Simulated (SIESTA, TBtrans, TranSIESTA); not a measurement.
# 1 layer of Ir in Al(100), on the host's in-plane sites: electron transport, first of a series, part 3 of 4

Aim: the trend of the conductance over a series that starts from 1 layer of Ir in Al(100), on the host's in-plane sites. The current runs along the third cell vector; the first and last atoms are layers of the leads.

SIESTA 5.4.2, TranSIESTA 5.4.2 and TBtrans 5.4.2; LDA, numerical atomic orbitals (DZP), PseudoDojo norm-conserving files converted to PSML; Green functions with half-infinite leads (the session's first sound run).

So far, transmission at the Fermi level: step 4 (T(E) at 0 V, 14 atoms, case layers 1) 0.799; step 6 (2 layers of Ir in Al(100), on the host's in-plane sites, case …) 0.336; step 8 (16 atoms, case layers 3) 0.441.

**9. The junction at zero bias, 16 atoms, case layers 4**

This step: LDA, numerical atomic orbitals (DZP), PseudoDojo norm-conserving files converted to PSML; open system by non-equilibrium Green functions (TranSIESTA 5.4.2).

System of this step: 4 layers of Ir in Al(100), on the host's in-plane sites. The cell holds 16 atoms: 12 Al and 4 Ir. Its edges and angles: a = 2.857 Å, b = 2.857 Å, c = 31.342 Å, α = 90.0°, β = 90.0°, γ = 90.0°. Regions: left electrode layer, 4 atoms (4 Al); scattering region, 8 atoms (4 Al and 4 Ir); right electrode layer, 4 atoms (4 Al). The structure's axis is c.

Changed here: layers 4.

The input, DEV.fdf:

```
SystemLabel DEV
NumberOfAtoms 16
NumberOfSpecies 2
%block ChemicalSpeciesLabel
  1 13 Al
  2 77 Ir
%endblock ChemicalSpeciesLabel
LatticeConstant 1.0 Ang
%block LatticeVectors
  2.856711 0.000000 0.000000
  0.000000 2.856711 0.000000
  0.000000 0.000000 31.342319
%endblock LatticeVectors
AtomicCoordinatesFormat Ang
%block AtomicCoordinatesAndAtomicSpecies
  0.000000 0.000000 1.010000 1
  1.428356 1.428356 3.030000 1
  0.000000 0.000000 5.050000 1
  1.428356 1.428356 7.070000 1
  0.000000 0.000000 9.090000 1
  1.428356 1.428356 11.110000 1
  0.000000 0.000000 13.007790 2
  1.428356 1.428356 14.783370 2
  0.000000 0.000000 16.558949 2
  1.428356 1.428356 18.334529 2
  0.000000 0.000000 20.232319 1
  1.428356 1.428356 22.252319 1
  0.000000 0.000000 24.272319 1
  1.428356 1.428356 26.292319 1
  0.000000 0.000000 28.312319 1
  1.428356 1.428356 30.332319 1
%endblock AtomicCoordinatesAndAtomicSpecies
XC.Functional LDA
XC.Authors PW92
PAO.BasisSize DZP
PAO.EnergyShift 0.01 Ry
PAO.SplitNorm 0.15
Mesh.Cutoff 300 Ry
ElectronicTemperature 300 K
Spin non-polarized
MaxSCFIterations 200
SCF.MustConverge true
SCF.DM.Tolerance 0.002
SCF.H.Tolerance 0.03 eV
TS.SCF.DM.Tolerance 0.0001
TS.SCF.H.Tolerance 2.205e-04 Ry
SCF.Mixer.Method Pulay
SCF.Mixer.Weight 0.05
SCF.Mixer.History 10
WriteMullikenPop 1
%block kgrid.MonkhorstPack
  10 0 0 0.0
  0 10 0 0.0
  0 0 2 0.0
%endblock kgrid.MonkhorstPack
%block TS.Elecs
  Left
  Right
%endblock TS.Elecs
%block TS.Elec.Left
  HS ELEC.TSHS
  DM-init bulk
  chemical-potential Left
  semi-inf-direction -A3
  electrode-position 1
  bulk true
  Eta 0.0001 eV
  Out-of-core true
  tbt.Out-of-core false
%endblock TS.Elec.Left
%block TS.Elec.Right
  HS ELEC.TSHS
  DM-init bulk
  chemical-potential Right
  semi-inf-direction +A3
  electrode-position end -1
  bulk true
  Eta 0.0001 eV
  Out-of-core true
  tbt.Out-of-core false
%endblock TS.Elec.Right
%block TS.ChemPots
  Left
  Right
%endblock TS.ChemPots
%block TS.ChemPot.Left
  mu V/2
  contour.eq
    begin
      C-Left
      T-Left
    end
%endblock TS.ChemPot.Left
%block TS.Contour.C-Left
  part circle
  from -120.0 eV + V/2 to -10 kT + V/2
  points 40
  method g-legendre
%endblock TS.Contour.C-Left
%block TS.Contour.T-Left
  part tail
  from prev to inf
  points 10
  method g-fermi
%endblock TS.Contour.T-Left
%block TS.ChemPot.Right
  mu -V/2
  contour.eq
    begin
      C-Right
      T-Right
    end
%endblock TS.ChemPot.Right
%block TS.Contour.C-Right
  part circle
  from -120.0 eV - V/2 to -10 kT - V/2
  points 40
  method g-legendre
%endblock TS.Contour.C-Right
%block TS.Contour.T-Right
  part tail
  from prev to inf
  points 10
  method g-fermi
%endblock TS.Contour.T-Right
TS.Elecs.Neglect.Principal true
TS.Contours.Eq.Pole 2.5 eV
%block TS.Contours.nEq
  neq
%endblock TS.Contours.nEq
%block TS.Contour.nEq.neq
  part line
  from -|V|/2 - 5 kT to |V|/2 + 5 kT
  delta 0.02 eV
  method mid-rule
%endblock TS.Contour.nEq.neq
Diag.ParallelOverK true
SaveElectrostaticPotential true
DM.UseSaveDM true
SolutionMethod transiesta
TS.Voltage 0 eV
TS.SCF.dQ.Converge false
TS.Contours.nEq.Eta 0.005 eV
```

Launch:

```bash
OMP_NUM_THREADS=1 mpirun -n 8 siesta DEV.fdf > s3.scf0.out
```

Output:

```text
[...]
initatomlists: Number of atoms, orbitals, and projectors:     16   232   344
siesta: k-grid: Number of k-points = 116
ts: Voltage                                         =    0.0000 Volts
Attempting to read DM, EDM from TSDE file... Failed...
Attempting to read DM from file... Failed...
InitMesh: MESH = 30 x 30 x 360 = 324000
[...]
iscf     Eharris(eV)        E_KS(eV)     FreeEng(eV)     dDmax    Ef(eV) dHmax(eV)
[...]
ts-scf:   37   -13547.694891   -13547.692712   -13547.692712  0.000113 -5.000817  0.010766
[...]
ts-scf:   39   -13547.700736   -13547.696824   -13547.696824  0.000232 -5.000817  0.001496
ts-q:    78.934    10.809     1.128    10.809     1.128 -0.644E-03
ts-scf:   40   -13547.696417   -13547.696635   -13547.696635  0.000042 -5.000817  0.001215
[...]
SCF Convergence by DM+H criterion
max |DM_out - DM_in|         :     0.0000423826
max |H_out - H_in|      (eV) :     0.0012148294
     Q(TS) - Q(dev)          :    -0.0006437807
SCF cycle converged after 40 iterations
Total charge                  [Q]  :    103.99936
Excess charge                [dQ]  : -6.43781E-04
siesta:         Total =  -13279.608543
siesta:         Fermi =      -5.000817
Job completed
```

Wall time 2.9 min (8 MPI ranks of Arm Neoverse V2, shared host); peak memory 2 GiB.

The open region is not held to a fixed charge; it ends 6.4e-4 electron under neutrality, which is small. The largest force on an atom between the electrode layers and over 3 Å from them is 2.0 eV/Å, so this geometry lies well off its minimum at this level.

**10. Transmission at zero bias, 16 atoms, case layers 4**

This step: LDA, numerical atomic orbitals (DZP), PseudoDojo norm-conserving files converted to PSML; open system by non-equilibrium Green functions (TBtrans 5.4.2).

The input, TBT.fdf:

```
TS.Voltage 0 eV
%block TBT.k
  18 0 0 0.0
  0 18 0 0.0
  0 0 1 0.0
%endblock TBT.k
%block TBT.Contour.line
  from -1.02 eV to 1.02 eV
  delta 0.04 eV
  method mid-rule
%endblock TBT.Contour.line
TBT.T.Bulk true
TBT.DOS.Gf true
TBT.T.Eig 0
TBT.Elecs.Eta 0.0001 eV
%include DEV.fdf
```

Launch:

```bash
OMP_NUM_THREADS=1 mpirun -n 8 tbtrans TBT.fdf > s3.tbt0.out
```

Output:

```text
[set-up: chosen lines alone; mixer, timer, moment and ruler lines and repeats of a warning are left out throughout]
                           *  WELCOME TO TBtrans  *
reinit: Reading from file TBT.fdf
reinit: System Label: DEV
tbt: Number of transport k-points = 164
tbt: Electronic temperature (reference)             =  300.0000 K
tbt: No applied bias
tbt:           >> Electrodes <<
tbt: >> Left
tbt:   Chemical shift                               =    0.000000 eV
tbt:   Electronic temperature                       =  300.000000 K
[...]
tbt:   Electronic temperature                       =  300.000000 K
tbt:   Electrode self-energy imaginary Eta          =  0.1000E-03 eV
ts:              >> TBtrans contour <<
 Left principal cell is perfect!
 Right principal cell is perfect!
Region (8): [A]-device
  [ 5 -- 12 ]
  [ 1 -- 4 ]
  [ 5 -- 8 ]
  [ 13 -- 16 ]
  [ 9 -- 12 ]
Region (3): [TRI] device region
tbt: [memory] sum of electrode and sparse: 11.695 MB
tbt: Estimated file size of DEV.TBT.nc: 7.508 MB
[...]
Currents (ensure entire Fermi function window):
Left -> Right, V [V] / I [A]:  0.00000     V /  0.00000     A
Left -> Right, V [V] / P [W]:  0.00000     V /  0.00000     W
```

Elapsed: 24 s, on 8 MPI ranks; peak memory 0.39 GiB.

One spin. Transmission against energy, zero at the Fermi level:

```csv
energy (eV),transmission
-1.000,0.369
-0.920,0.366
-0.800,0.392
-0.720,0.397
-0.600,0.424
-0.520,0.396
-0.440,0.424
-0.320,0.448
-0.240,0.434
-0.160,0.514
-0.080,0.517
-0.040,0.506
0.000,0.487
0.040,0.450
0.120,0.463
0.160,0.433
0.200,0.450
0.240,0.424
0.320,0.398
0.440,0.490
0.520,0.485
0.600,0.499
0.680,0.524
0.720,0.494
0.800,0.494
0.840,0.541
0.920,0.496
1.000,0.511
```

The conductance is 0.481 G0, 0.60 times that of the case layers 1. Per area that is a resistance of 0.00219 Ω µm², or 1.57 fΩ m² once the contact resistance of the lead's 1.702 channels (thermal mean) is taken off.

**11. The junction at zero bias, 18 atoms, case layers 5**

This step: LDA, numerical atomic orbitals (DZP), PseudoDojo norm-conserving files converted to PSML; open system by non-equilibrium Green functions (TranSIESTA 5.4.2).

System of this step: 5 layers of Ir in Al(100), on the host's in-plane sites. The cell holds 18 atoms: 13 Al and 5 Ir. Its edges and angles: a = 2.857 Å, b = 2.857 Å, c = 35.138 Å, α = 90.0°, β = 90.0°, γ = 90.0°. Regions: left electrode layer, 4 atoms (4 Al); scattering region, 10 atoms (5 Al and 5 Ir); right electrode layer, 4 atoms (4 Al). The structure's axis is c.

Changed here: layers 5.

DEV.fdf: that of step 9 with these lines changed.

```diff
@@ -1,3 +1,3 @@
 SystemLabel DEV
-NumberOfAtoms 16
+NumberOfAtoms 18
 NumberOfSpecies 2
@@ -11,3 +11,3 @@
   0.000000 2.856711 0.000000
-  0.000000 0.000000 31.342319
+  0.000000 0.000000 35.137898
 %endblock LatticeVectors
@@ -25,8 +25,10 @@
   1.428356 1.428356 18.334529 2
-  0.000000 0.000000 20.232319 1
-  1.428356 1.428356 22.252319 1
-  0.000000 0.000000 24.272319 1
-  1.428356 1.428356 26.292319 1
-  0.000000 0.000000 28.312319 1
-  1.428356 1.428356 30.332319 1
+  0.000000 0.000000 20.110109 2
+  1.428356 1.428356 22.007898 1
+  0.000000 0.000000 24.027898 1
+  1.428356 1.428356 26.047898 1
+  0.000000 0.000000 28.067898 1
+  1.428356 1.428356 30.087898 1
+  0.000000 0.000000 32.107898 1
+  1.428356 1.428356 34.127898 1
 %endblock AtomicCoordinatesAndAtomicSpecies
```

Launch:

```bash
OMP_NUM_THREADS=1 mpirun -n 8 siesta DEV.fdf > s4.scf0.out
```

Output:

```text
[...]
initatomlists: Number of atoms, orbitals, and projectors:     18   264   394
siesta: k-grid: Number of k-points = 116
ts: Voltage                                         =    0.0000 Volts
Attempting to read DM, EDM from TSDE file... Failed...
Attempting to read DM from file... Failed...
InitMesh: MESH = 30 x 30 x 384 = 345600
[...]
iscf     Eharris(eV)        E_KS(eV)     FreeEng(eV)     dDmax    Ef(eV) dHmax(eV)
[...]
ts-scf:   28   -16738.751178   -16738.750303   -16738.750303  0.000649 -5.014239  0.009627
[...]
ts-scf:   30   -16738.754388   -16738.755183   -16738.755183  0.000111 -5.014239  0.001741
ts-q:    98.894    10.809     1.130    10.809     1.167 -0.137E-02
ts-scf:   31   -16738.753624   -16738.754458   -16738.754458  0.000061 -5.014239  0.000926
[...]
SCF Convergence by DM+H criterion
max |DM_out - DM_in|         :     0.0000614206
max |H_out - H_in|      (eV) :     0.0009262000
     Q(TS) - Q(dev)          :    -0.0013658128
SCF cycle converged after 31 iterations
Total charge                  [Q]  :    123.99863
Excess charge                [dQ]  : -1.36581E-03
siesta:         Total =  -16470.666366
siesta:         Fermi =      -5.014239
Job completed
```

The job ended after 3.2 min (8 MPI ranks; peak memory 2.1 GiB).

The open region is not held to a fixed charge; it ends 0.0014 electron under neutrality, which is small. The largest force on an atom between the electrode layers and over 3 Å from them is 2.0 eV/Å, so this geometry lies well off its minimum at this level.

**12. Transmission at zero bias, 18 atoms, case layers 5**

This step: LDA, numerical atomic orbitals (DZP), PseudoDojo norm-conserving files converted to PSML; open system by non-equilibrium Green functions (TBtrans 5.4.2).

TBT.fdf is that of step 10.

Launch:

```bash
OMP_NUM_THREADS=1 mpirun -n 8 tbtrans TBT.fdf > s4.tbt0.out
```

Output:

```text
[set-up: chosen lines alone; mixer, timer, moment and ruler lines and repeats of a warning are left out throughout]
                           *  WELCOME TO TBtrans  *
reinit: Reading from file TBT.fdf
reinit: System Label: DEV
tbt: Number of transport k-points = 164
tbt: Electronic temperature (reference)             =  300.0000 K
tbt: No applied bias
tbt:           >> Electrodes <<
tbt: >> Left
tbt:   Chemical shift                               =    0.000000 eV
tbt:   Electronic temperature                       =  300.000000 K
[...]
tbt:   Electronic temperature                       =  300.000000 K
tbt:   Electrode self-energy imaginary Eta          =  0.1000E-03 eV
ts:              >> TBtrans contour <<
 Left principal cell is perfect!
 Right principal cell is perfect!
Region (10): [A]-device
  [ 5 -- 14 ]
  [ 1 -- 4 ]
  [ 5 -- 8 ]
  [ 15 -- 18 ]
  [ 11 -- 14 ]
Region (3): [TRI] device region
tbt: [memory] sum of electrode and sparse: 12.772 MB
tbt: Estimated file size of DEV.TBT.nc: 8.529 MB
[...]
Currents (ensure entire Fermi function window):
Left -> Right, V [V] / I [A]:  0.00000     V /  0.00000     A
Left -> Right, V [V] / P [W]:  0.00000     V /  0.00000     W
```

The job ended after 26 s (8 MPI ranks; peak memory 0.4 GiB).

One spin. Table of transmission by energy, zero at the Fermi level:

```csv
energy (eV),transmission
-1.000,0.396
-0.920,0.396
-0.880,0.425
-0.840,0.427
-0.800,0.414
-0.720,0.354
-0.640,0.357
-0.600,0.412
-0.520,0.415
-0.440,0.386
-0.360,0.411
-0.320,0.419
-0.240,0.468
-0.160,0.509
-0.120,0.466
-0.040,0.427
0.000,0.422
0.040,0.444
0.120,0.522
0.160,0.492
0.240,0.425
0.320,0.477
0.360,0.485
0.440,0.532
0.480,0.560
0.520,0.555
0.600,0.495
0.640,0.512
0.720,0.535
0.800,0.553
0.880,0.607
0.920,0.619
1.000,0.633
```

The conductance is 0.438 G0, 0.55 times that of the case layers 1. Per area that is a resistance of 0.00240 Ω µm², or 1.78 fΩ m² once the contact resistance of the lead's 1.702 channels (thermal mean) is taken off.

**13. The junction at zero bias, 18 atoms, case layers 6**

This step: LDA, numerical atomic orbitals (DZP), PseudoDojo norm-conserving files converted to PSML; open system by non-equilibrium Green functions (TranSIESTA 5.4.2).

System of this step: 6 layers of Ir in Al(100), on the host's in-plane sites. The cell holds 18 atoms: 12 Al and 6 Ir. Its edges and angles: a = 2.857 Å, b = 2.857 Å, c = 34.893 Å, α = 90.0°, β = 90.0°, γ = 90.0°. Regions: left electrode layer, 4 atoms (4 Al); scattering region, 10 atoms (4 Al and 6 Ir); right electrode layer, 4 atoms (4 Al). The structure's axis is c.

Changed here: layers 6.

DEV.fdf: that of step 11 with these lines changed.

```diff
@@ -11,3 +11,3 @@
   0.000000 2.856711 0.000000
-  0.000000 0.000000 35.137898
+  0.000000 0.000000 34.893478
 %endblock LatticeVectors
@@ -26,9 +26,9 @@
   0.000000 0.000000 20.110109 2
-  1.428356 1.428356 22.007898 1
-  0.000000 0.000000 24.027898 1
-  1.428356 1.428356 26.047898 1
-  0.000000 0.000000 28.067898 1
-  1.428356 1.428356 30.087898 1
-  0.000000 0.000000 32.107898 1
-  1.428356 1.428356 34.127898 1
+  1.428356 1.428356 21.885688 2
+  0.000000 0.000000 23.783478 1
+  1.428356 1.428356 25.803478 1
+  0.000000 0.000000 27.823478 1
+  1.428356 1.428356 29.843478 1
+  0.000000 0.000000 31.863478 1
+  1.428356 1.428356 33.883478 1
 %endblock AtomicCoordinatesAndAtomicSpecies
```

Launch:

```bash
OMP_NUM_THREADS=1 mpirun -n 8 siesta DEV.fdf > s5.scf0.out
```

Output:

```text
[...]
initatomlists: Number of atoms, orbitals, and projectors:     18   270   408
siesta: k-grid: Number of k-points = 116
ts: Voltage                                         =    0.0000 Volts
Attempting to read DM, EDM from TSDE file... Failed...
Attempting to read DM from file... Failed...
InitMesh: MESH = 30 x 30 x 384 = 345600
[...]
iscf     Eharris(eV)        E_KS(eV)     FreeEng(eV)     dDmax    Ef(eV) dHmax(eV)
[...]
ts-scf:   58   -19801.430785   -19801.429680   -19801.429680  0.000342 -5.014923  0.002267
[...]
ts-scf:   60   -19801.423674   -19801.426606   -19801.426606  0.000184 -5.014923  0.001791
ts-q:   112.932    10.809     1.129    10.809     1.129 -0.183E-02
ts-scf:   61   -19801.427572   -19801.427001   -19801.427001  0.000087 -5.014923  0.001723
[...]
SCF Convergence by DM+H criterion
max |DM_out - DM_in|         :     0.0000874785
max |H_out - H_in|      (eV) :     0.0017228728
     Q(TS) - Q(dev)          :    -0.0018288862
SCF cycle converged after 61 iterations
Total charge                  [Q]  :    137.99817
Excess charge                [dQ]  : -1.82889E-03
siesta:         Total =  -19533.338910
siesta:         Fermi =      -5.014923
Job completed
```

It took 5.1 min on 8 MPI ranks; peak memory 2 GiB.

The open region is not held to a fixed charge; it ends 0.0018 electron under neutrality, which is small. The largest force on an atom between the electrode layers and over 3 Å from them is 1.9 eV/Å, so this geometry lies well off its minimum at this level.

(Part 3 of 4 ends here.)

[Logs are printed without paths, hosts, clocks, repeated set-up lines and the standing remarks that a program may print on its own settings, such as how far it seeks lower states.]

[Hosts, paths, dates, database ids (printed as entryN), source tags and the programs' standing remarks are cut or masked in the printed files.]

[The hand estimate by Mott's formula is printed only where it lies within 25 % of the full integral.]
